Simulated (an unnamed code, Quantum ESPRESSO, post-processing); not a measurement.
# Thickness dependence of honeycomb GeS, part 3 of 7

Aim: screening, gap and ionisation potential of honeycomb GeS against the number of layers.

Quantum ESPRESSO 7.5; plane-wave DFT, RPBE, GBRV ultrasoft pseudopotentials made under PBE; geometry by the unnamed code with PAW datasets.

So far. Step 3 (Ground state, 1 layer: no field): The run needed 11 iterations to bring the estimated error under 1e-09 Ry; the largest force on any atom, held or free, is 0.12 eV/Å. Step 6 (Potential by pp.x, 1 layer): The slope in the vacuum is 0.100 eV/Å for an applied 0.10 V/Å, as it should be.

### Step 7. Band structure, 1 layer: no field

A bands run reads the converged density and follows the path given under K_POINTS.

Input file n1.f0.bands.in:

```
&control
  prefix = 'n1.f0.bands'
  outdir = './out'
  pseudo_dir = './pseudo'
  calculation = 'bands'
  tefield = .true.
  dipfield = .true.
/
&system
  ibrav = 0
  nat = 2
  ntyp = 2
  ecutwfc = 40
  ecutrho = 200
  input_dft = 'rpbe'
  occupations = 'smearing'
  smearing = 'fd'
  degauss = 0.004
  edir = 3
  emaxpos = 0.97
  eopreg = 0.04
  eamp = 0.0
  nbnd = 14
/
&electrons
  conv_thr = 1e-07
  mixing_beta = 0.4
  electron_maxstep = 120
  mixing_mode = 'local-TF'
/
ATOMIC_SPECIES
  S   32.0600  s_pbe_v1.4.uspp.F.UPF
  Ge  72.6300  ge_pbe_v1.4.uspp.F.UPF
CELL_PARAMETERS angstrom
  3.49056634230638 0.00000000000000 0.00000000000000
  -1.74528317115319 3.02291912603225 0.00000000000000
  0.00000000000000 0.00000000000000 18.36000000000000
ATOMIC_POSITIONS crystal
  S   0.666666666667 0.333333333333 0.463102257119
  Ge  0.333333333333 0.666666666667 0.536897742881
K_POINTS crystal_b
4
  0.0000000000 0.0000000000 0.0000000000 12
  0.5000000000 0.0000000000 0.0000000000 12
  0.3333333333 0.3333333333 0.0000000000 12
  0.0000000000 0.0000000000 0.0000000000 1
```

Launch:

```sh
> cp -r out/n1.f0.save out/n1.f0.bands.save
> cp out/n1.f0.xml out/n1.f0.bands.xml
> OMP_NUM_THREADS=1 mpirun -n 4 pw.x -nk 4 -in n1.f0.bands.in > n1.f0.bands.out
```

The program printed:

```text
[banner, memory and clock lines left out]
Program PWSCF v.7.5 starts

          URL

     Presently no symmetry can be used with electric field

     IMPORTANT: XC functional enforced from input :
     Exchange-correlation= RPBE
                           (   1   4  44   4   0   0   0)
     Any further DFT definition will be discarded
     Please, verify this is what you really want

     Atomic positions and unit cell read from directory:
     ./out/n1.f0.bands.save/

     G-vector sticks info

     bravais-lattice index     =            0
     lattice parameter (alat)  =       6.5962  a.u.
     unit-cell volume          =    1307.3495 (a.u.)^3
     number of atoms/cell      =            2
     number of atomic types    =            2
     number of electrons       =        20.00
     number of Kohn-Sham states=           14
     kinetic-energy cutoff     =      40.0000  Ry
     charge density cutoff     =     200.0000  Ry
     Exchange-correlation= RPBE
                           (   1   4  44   4   0   0   0)

     celldm(1)=   6.596214  celldm(2)=   0.000000  celldm(3)=   0.000000
     celldm(4)=   0.000000  celldm(5)=   0.000000  celldm(6)=   0.000000

     crystal axes: (cart. coord. in units of alat)
               a(1) = (   1.000000   0.000000   0.000000 )
               a(2) = (  -0.500000   0.866025   0.000000 )
               a(3) = (   0.000000   0.000000   5.259891 )

     reciprocal axes: (cart. coord. in units 2 pi/alat)
               b(1) = (  1.000000  0.577350 -0.000000 )
               b(2) = (  0.000000  1.154701  0.000000 )
               b(3) = (  0.000000 -0.000000  0.190118 )

     PseudoPot. # 1 for S  read from file:
     ./pseudo/s_pbe_v1.4.uspp.F.UPF
     Pseudo is Ultrasoft + core correction, Zval =  6.0
     Generated by new atomic code, or converted to UPF format
     Using radial grid of  907 points,  6 beta functions with:
                l(1) =   0
                l(2) =   0
                l(3) =   1
                l(4) =   1
                l(5) =   2
                l(6) =   2
     Q(r) pseudized with  8 coefficients,  rinner =    1.300   1.300   1.300
                                                       1.300   1.300

     PseudoPot. # 2 for Ge read from file:
     ./pseudo/ge_pbe_v1.4.uspp.F.UPF
     Pseudo is Ultrasoft + core correction, Zval = 14.0
     Generated by new atomic code, or converted to UPF format
     Using radial grid of  873 points,  6 beta functions with:
                l(1) =   0
                l(2) =   0
                l(3) =   1
                l(4) =   1
                l(5) =   2
                l(6) =   2
     Q(r) pseudized with  8 coefficients,  rinner =    1.400   1.400   1.400
                                                       1.400   1.400

     atomic species   valence    mass     pseudopotential
     S                 6.00    32.06000     S ( 1.00)
     Ge               14.00    72.63000     Ge( 1.00)

     No symmetry found

   Cartesian axes

     site n.     atom                  positions (alat units)
         1        S      tau(   1) = (   0.5000000   0.2886751   2.4358676  )
         2        Ge     tau(   2) = (  -0.0000000   0.5773503   2.8240238  )

     number of k points=    37  Fermi-Dirac smearing, width (Ry)=  0.0040
                       cart. coord. in units 2pi/alat
        k(    1) = (   0.0000000   0.0000000   0.0000000), wk =   0.0540541
        k(    2) = (   0.0416667   0.0240563   0.0000000), wk =   0.0540541
        k(    3) = (   0.0833333   0.0481125   0.0000000), wk =   0.0540541
        k(    4) = (   0.1250000   0.0721688   0.0000000), wk =   0.0540541
        k(    5) = (   0.1666667   0.0962250   0.0000000), wk =   0.0540541
        k(    6) = (   0.2083333   0.1202813   0.0000000), wk =   0.0540541
        k(    7) = (   0.2500000   0.1443376   0.0000000), wk =   0.0540541
        k(    8) = (   0.2916667   0.1683938   0.0000000), wk =   0.0540541
        k(    9) = (   0.3333333   0.1924501   0.0000000), wk =   0.0540541
        k(   10) = (   0.3750000   0.2165064   0.0000000), wk =   0.0540541
        k(   11) = (   0.4166667   0.2405626   0.0000000), wk =   0.0540541
        k(   12) = (   0.4583333   0.2646189   0.0000000), wk =   0.0540541
        k(   13) = (   0.5000000   0.2886751   0.0000000), wk =   0.0540541
        k(   14) = (   0.4861111   0.3127314   0.0000000), wk =   0.0540541
        k(   15) = (   0.4722222   0.3367877   0.0000000), wk =   0.0540541
        k(   16) = (   0.4583333   0.3608439   0.0000000), wk =   0.0540541
        k(   17) = (   0.4444444   0.3849002   0.0000000), wk =   0.0540541
        k(   18) = (   0.4305556   0.4089564   0.0000000), wk =   0.0540541
        k(   19) = (   0.4166667   0.4330127   0.0000000), wk =   0.0540541
        k(   20) = (   0.4027778   0.4570690   0.0000000), wk =   0.0540541
        k(   21) = (   0.3888889   0.4811252   0.0000000), wk =   0.0540541
        k(   22) = (   0.3750000   0.5051815   0.0000000), wk =   0.0540541
        k(   23) = (   0.3611111   0.5292377   0.0000000), wk =   0.0540541
        k(   24) = (   0.3472222   0.5532940   0.0000000), wk =   0.0540541
        k(   25) = (   0.3333333   0.5773503   0.0000000), wk =   0.0540541
        k(   26) = (   0.3055556   0.5292377   0.0000000), wk =   0.0540541
        k(   27) = (   0.2777778   0.4811252   0.0000000), wk =   0.0540541
        k(   28) = (   0.2500000   0.4330127   0.0000000), wk =   0.0540541
        k(   29) = (   0.2222222   0.3849002   0.0000000), wk =   0.0540541
        k(   30) = (   0.1944444   0.3367877   0.0000000), wk =   0.0540541
        k(   31) = (   0.1666667   0.2886751   0.0000000), wk =   0.0540541
        k(   32) = (   0.1388889   0.2405626   0.0000000), wk =   0.0540541
        k(   33) = (   0.1111111   0.1924501   0.0000000), wk =   0.0540541
        k(   34) = (   0.0833333   0.1443376   0.0000000), wk =   0.0540541
        k(   35) = (   0.0555556   0.0962250   0.0000000), wk =   0.0540541
        k(   36) = (   0.0277778   0.0481125   0.0000000), wk =   0.0540541
        k(   37) = (   0.0000000   0.0000000   0.0000000), wk =   0.0540541

     Dense  grid:    62455 G-vectors     FFT dimensions: (  30,  30, 160)

     Smooth grid:    44677 G-vectors     FFT dimensions: (  27,  27, 144)

     The potential is recalculated from file :
     ./out/n1.f0.bands.save/charge-density

     negative rho (up, down):  4.379E-05 0.000E+00

     Adding external electric field

     Computed dipole along edir(3) :
        Dipole                0.0816 Ry au,          0.2074 Debye
        Dipole field          0.0008 Ry au,

        Potential amp.       -0.0522 Ry
        Total length         33.3076 bohr

     Starting wfcs are   13 randomized atomic wfcs +    1 random wfcs

     Band Structure Calculation
     Davidson diagonalization with overlap

     ethr =  5.00E-10,  avg # of iterations = 36.2

     End of band structure calculation

          k = 0.0000 0.0000 0.0000 (  5649 PWs)   bands (ev):

   -26.9263 -26.9263 -26.8631 -26.8631 -26.8517 -16.8557  -9.5104  -3.8007
    -3.8007  -3.6501  -0.2690   1.8406   1.8406   1.9653

          k = 0.0417 0.0241 0.0000 (  5649 PWs)   bands (ev):

   -26.9265 -26.9260 -26.8634 -26.8632 -26.8515 -16.8353  -9.5013  -3.9817
    -3.8326  -3.6082  -0.1605   1.7623   1.8732   2.0032

          k = 0.0833 0.0481 0.0000 (  5621 PWs)   bands (ev):

   -26.9268 -26.9248 -26.8642 -26.8633 -26.8508 -16.7744  -9.4766  -4.3848
    -3.9233  -3.5592   0.0688   1.5972   1.9618   2.1139

          k = 0.1250 0.0722 0.0000 (  5625 PWs)   bands (ev):

   -26.9274 -26.9230 -26.8654 -26.8635 -26.8497 -16.6741  -9.4437  -4.8945
    -4.0598  -3.5067   0.1994   1.5054   2.0821   2.2940

          k = 0.1667 0.0962 0.0000 (  5607 PWs)   bands (ev):

   -26.9282 -26.9207 -26.8670 -26.8639 -26.8482 -16.5368  -9.4172  -5.4252
    -4.2254  -3.4528   0.0825   1.5890   2.2029   2.5216

          k = 0.2083 0.1203 0.0000 (  5605 PWs)   bands (ev):

   -26.9291 -26.9179 -26.8688 -26.8642 -26.8465 -16.3658  -9.4211  -5.9100
    -4.4038  -3.4114  -0.1801   1.7211   2.2974   2.7503

          k = 0.2500 0.1443 0.0000 (  5582 PWs)   bands (ev):

   -26.9302 -26.9150 -26.8707 -26.8646 -26.8447 -16.1664  -9.4872  -6.2910
    -4.5810  -3.4045  -0.4539   1.7488   2.3516   2.9713

          k = 0.2917 0.1684 0.0000 (  5576 PWs)   bands (ev):

   -26.9313 -26.9120 -26.8726 -26.8649 -26.8428 -15.9463  -9.6414  -6.5253
    -4.7459  -3.4571  -0.6671   1.6283   2.3667   3.2433

          k = 0.3333 0.1925 0.0000 (  5568 PWs)   bands (ev):

   -26.9324 -26.9093 -26.8743 -26.8653 -26.8411 -15.7171  -9.8786  -6.6057
    -4.8903  -3.5832  -0.7881   1.4212   2.3538   3.5771

          k = 0.3750 0.2165 0.0000 (  5556 PWs)   bands (ev):

   -26.9334 -26.9070 -26.8758 -26.8656 -26.8395 -15.4954 -10.1562  -6.5661
    -5.0080  -3.7702  -0.8208   1.2021   2.3271   3.8837

          k = 0.4167 0.2406 0.0000 (  5584 PWs)   bands (ev):

   -26.9342 -26.9052 -26.8769 -26.8658 -26.8384 -15.3044 -10.4149  -6.4626
    -5.0949  -3.9767  -0.7971   1.0175   2.2990   3.9600

          k = 0.4583 0.2646 0.0000 (  5566 PWs)   bands (ev):

   -26.9347 -26.9041 -26.8776 -26.8659 -26.8376 -15.1721 -10.5982  -6.3586
    -5.1480  -4.1431  -0.7589   0.8950   2.2786   3.9062

          k = 0.5000 0.2887 0.0000 (  5562 PWs)   bands (ev):

   -26.9348 -26.9037 -26.8778 -26.8660 -26.8374 -15.1244 -10.6646  -6.3145
    -5.1659  -4.2082  -0.7415   0.8519   2.2712   3.8766

          k = 0.4861 0.3127 0.0000 (  5562 PWs)   bands (ev):

   -26.9347 -26.9038 -26.8778 -26.8660 -26.8374 -15.1205 -10.6619  -6.3177
    -5.2042  -4.1995  -0.7083   0.8697   2.2382   3.8910

          k = 0.4722 0.3368 0.0000 (  5570 PWs)   bands (ev):

   -26.9342 -26.9041 -26.8776 -26.8662 -26.8374 -15.1087 -10.6539  -6.3297
    -5.3065  -4.1776  -0.6197   0.9256   2.1466   3.9341

          k = 0.4583 0.3608 0.0000 (  5558 PWs)   bands (ev):

   -26.9335 -26.9047 -26.8774 -26.8665 -26.8373 -15.0895 -10.6413  -6.3595
    -5.4415  -4.1497  -0.5046   1.0274   2.0162   4.0055

          k = 0.4444 0.3849 0.0000 (  5574 PWs)   bands (ev):

   -26.9326 -26.9054 -26.8771 -26.8670 -26.8373 -15.0637 -10.6252  -6.4219
    -5.5707  -4.1210  -0.3999   1.1828   1.8715   4.1070

          k = 0.4306 0.4090 0.0000 (  5568 PWs)   bands (ev):

   -26.9315 -26.9063 -26.8767 -26.8675 -26.8372 -15.0323 -10.6071  -6.5303
    -5.6609  -4.0942  -0.3357   1.3906   1.7362   4.2423

          k = 0.4167 0.4330 0.0000 (  5578 PWs)   bands (ev):

   -26.9302 -26.9074 -26.8762 -26.8681 -26.8372 -14.9968 -10.5889  -6.6803
    -5.7009  -4.0712  -0.3243   1.6262   1.6367   4.4174

          k = 0.4028 0.4571 0.0000 (  5576 PWs)   bands (ev):

   -26.9288 -26.9084 -26.8757 -26.8688 -26.8371 -14.9589 -10.5726  -6.8495
    -5.7014  -4.0538  -0.3600   1.5580   1.8855   4.6384

          k = 0.3889 0.4811 0.0000 (  5584 PWs)   bands (ev):

   -26.9275 -26.9095 -26.8752 -26.8695 -26.8371 -14.9209 -10.5603  -7.0137
    -5.6779  -4.0435  -0.4263   1.5240   2.1136   4.9082

          k = 0.3750 0.5052 0.0000 (  5594 PWs)   bands (ev):

   -26.9263 -26.9105 -26.8746 -26.8702 -26.8370 -14.8856 -10.5533  -7.1552
    -5.6430  -4.0410  -0.5028   1.5188   2.2947   5.2198

          k = 0.3611 0.5292 0.0000 (  5578 PWs)   bands (ev):

   -26.9253 -26.9113 -26.8740 -26.8709 -26.8369 -14.8561 -10.5516  -7.2622
    -5.6066  -4.0454  -0.5712   1.5312   2.4161   5.5445

          k = 0.3472 0.5533 0.0000 (  5566 PWs)   bands (ev):

   -26.9247 -26.9118 -26.8735 -26.8715 -26.8369 -14.8358 -10.5536  -7.3281
    -5.5783  -4.0531  -0.6177   1.5486   2.4785   5.7360

          k = 0.3333 0.5774 0.0000 (  5562 PWs)   bands (ev):

   -26.9244 -26.9120 -26.8733 -26.8717 -26.8369 -14.8283 -10.5554  -7.3500
    -5.5669  -4.0575  -0.6341   1.5575   2.4949   5.7147

          k = 0.3056 0.5292 0.0000 (  5577 PWs)   bands (ev):

   -26.9251 -26.9115 -26.8739 -26.8710 -26.8370 -14.8640 -10.5364  -7.2669
    -5.6237  -4.0252  -0.5686   1.5000   2.4729   5.6933

          k = 0.2778 0.4811 0.0000 (  5567 PWs)   bands (ev):

   -26.9265 -26.9107 -26.8746 -26.8698 -26.8373 -14.9793 -10.4519  -7.0390
    -5.7912  -3.9141  -0.3942   1.3285   2.4678   5.2670

          k = 0.2500 0.4330 0.0000 (  5597 PWs)   bands (ev):

   -26.9279 -26.9104 -26.8748 -26.8686 -26.8381 -15.1701 -10.2834  -6.7026
    -6.0164  -3.7487  -0.1746   1.1478   2.4645   4.6950

          k = 0.2222 0.3849 0.0000 (  5581 PWs)   bands (ev):

   -26.9289 -26.9108 -26.8744 -26.8675 -26.8393 -15.4150 -10.0480  -6.2923
    -6.2231  -3.5784  -0.0116   1.1095   2.4159   4.1594

          k = 0.1944 0.3368 0.0000 (  5591 PWs)   bands (ev):

   -26.9293 -26.9121 -26.8733 -26.8665 -26.8410 -15.6862  -9.7920  -6.3412
    -5.8365  -3.4462   0.0412   1.2789   2.3033   3.7007

          k = 0.1667 0.2887 0.0000 (  5577 PWs)   bands (ev):

   -26.9293 -26.9141 -26.8718 -26.8656 -26.8430 -15.9585  -9.5765  -6.3022
    -5.3685  -3.3769   0.0673   1.5361   2.1413   3.3199

          k = 0.1389 0.2406 0.0000 (  5587 PWs)   bands (ev):

   -26.9289 -26.9167 -26.8700 -26.8648 -26.8451 -16.2125  -9.4484  -6.0668
    -4.9197  -3.3722   0.1402   1.6655   2.0362   3.0039

          k = 0.1111 0.1925 0.0000 (  5613 PWs)   bands (ev):

   -26.9283 -26.9195 -26.8680 -26.8642 -26.8472 -16.4344  -9.4103  -5.6473
    -4.5225  -3.4142   0.2532   1.5462   2.0668   2.7281

          k = 0.0833 0.1443 0.0000 (  5631 PWs)   bands (ev):

   -26.9276 -26.9221 -26.8661 -26.8637 -26.8490 -16.6148  -9.4288  -5.1041
    -4.2035  -3.4779   0.3040   1.4496   2.0424   2.4515

          k = 0.0556 0.0962 0.0000 (  5649 PWs)   bands (ev):

   -26.9269 -26.9244 -26.8645 -26.8634 -26.8505 -16.7475  -9.4667  -4.5252
    -3.9769  -3.5426   0.1490   1.5437   1.9642   2.1879

          k = 0.0278 0.0481 0.0000 (  5633 PWs)   bands (ev):

   -26.9265 -26.9258 -26.8635 -26.8632 -26.8514 -16.8285  -9.4984  -4.0322
    -3.8441  -3.6004  -0.1280   1.7399   1.8809   2.0174

          k = 0.0000 0.0000 0.0000 (  5649 PWs)   bands (ev):

   -26.9263 -26.9263 -26.8631 -26.8631 -26.8517 -16.8557  -9.5104  -3.8007
    -3.8007  -3.6501  -0.2690   1.8406   1.8406   1.9653

     XML data file, pseudopotentials, collected wavefunctions

Note: The following floating-point exceptions are signalling: IEEE_UNDERFLOW_FLAG
Note: The following floating-point exceptions are signalling: IEEE_UNDERFLOW_FLAG
Note: The following floating-point exceptions are signalling: IEEE_UNDERFLOW_FLAG
Note: The following floating-point exceptions are signalling: IEEE_UNDERFLOW_FLAG
```

Numbers from this step:

| Quantity | Value |
| --- | --- |
| dipole along the normal | 0.04318 e·Å |
| valence top, on the run's zero | -3.372 eV |
| conduction bottom, on the run's zero | -0.8208 eV |
| gap by band count | 2.551 eV |

Band numbers count within the set of bands kept for display. Electronic bands along the path, in eV, zero at the highest filled level of the SCF mesh; v1 is the highest filled band, c1 the lowest empty one:

```tsv
point	v4	v3	v2	v1	c1	c2	c3	c4
Γ	-6.13	-0.42	-0.42	-0.27	3.11	5.22	5.22	5.34
halfway	-6.11	-2.91	-1.20	-0.03	2.92	5.13	5.73	6.35
M	-7.29	-2.94	-1.79	-0.83	2.64	4.23	5.65	7.25
halfway	-7.21	-3.30	-2.32	-0.69	3.05	5.00	5.01	7.79
K	-7.18	-3.97	-2.19	-0.68	2.74	4.93	5.87	9.09
halfway	-6.20	-2.93	-1.99	0.00	3.44	4.91	5.52	6.70
Γ	-6.13	-0.42	-0.42	-0.27	3.11	5.22	5.22	5.34
```

The electronic bands as a text plot (rows in eV, shown from -7.3 to 5.3 only):

```
    5.1 |+++++++++++++           +++++++++++        +++++++++++++
    4.6 |             +++++    ++++         ++++++++
    4.0 |                  ++++
    3.5 |   +++++                               ++++++++++++++++
    3.0 |+++     +++           +++++++++++++++++                +
    2.4 |           +++++++++++
    1.9 |
    1.4 |
    0.9 |
    0.3 |
   -0.2 |****************                     *******************
   -0.7 | *******        *********************            ******
   -1.2 |   *    *****                                  **  **
   -1.8 |    **       **********                    ****  **
   -2.3 |      ***              **************    **    **
   -2.8 |         **       *******            **********
   -3.3 |           *******       ***         **
   -3.9 |                            *********
   -4.4 |
   -4.9 |
   -5.4 |
   -6.0 |***********                                *************
   -6.5 |           ****                        ****
   -7.0 |               ************************
         Γ                   M           K                      Γ
```

Along this path the valence top lies between K and Γ and the conduction bottom between Γ and M.

### Step 8. Polarisability from the dipole between 0 and 0.1 V/A, 1 layer

Read from the output:

```
change of slope in the vacuum : 0.09998 eV/Å
polarisability a cell         : 3.154 Å³
sheet polarisability 4πα/A    : 3.757 Å
```

Change of the potential energy, second field less first against z:

z (Å), change of the potential energy, second field less first (eV) and a bar from the least value:
```
      0.0     -0.381 #######
      0.5     -0.696 
      1.0     -0.646 #
      1.5     -0.596 ##
      2.0     -0.546 ###
      2.5     -0.496 #####
      3.0     -0.446 ######
      3.5     -0.396 #######
      4.0     -0.346 ########
      4.5     -0.296 #########
      5.0     -0.246 ##########
      5.5     -0.197 ###########
      6.0     -0.148 ############
      6.5     -0.101 #############
      7.0     -0.058 ##############
      7.5     -0.025 ###############
      8.0     -0.008 ################
      8.5     -0.001 ################
      9.0      0.000 ################
      9.5      0.000 ################
     10.0      0.003 ################
     10.5      0.008 ################
     11.0      0.020 ################
     11.5      0.047 #################
     12.0      0.086 ##################
     12.5      0.131 ###################
     13.0      0.179 ####################
     13.5      0.229 #####################
     14.0      0.278 ######################
     14.5      0.328 #######################
     15.0      0.378 ########################
     15.5      0.428 #########################
     16.0      0.478 ###########################
     16.5      0.528 ############################
     17.0      0.578 #############################
     17.5      0.628 ##############################
     18.0      0.299 #######################
```

[end of part 3 of 7]

[Logs are printed without paths, hosts, clocks, repeated set-up lines and the standing remarks that a program may print on its own settings, such as how far it seeks lower states.]

[Hosts, paths, dates, database ids (printed as entryN), source tags and the programs' standing remarks are cut or masked in the printed files.]

[Maps of the electrostatic potential energy from the unnamed code leave out the sawtooth potential of an applied field or a dipole correction, so their vacuum need not be flat; planar profiles and work functions include it.]
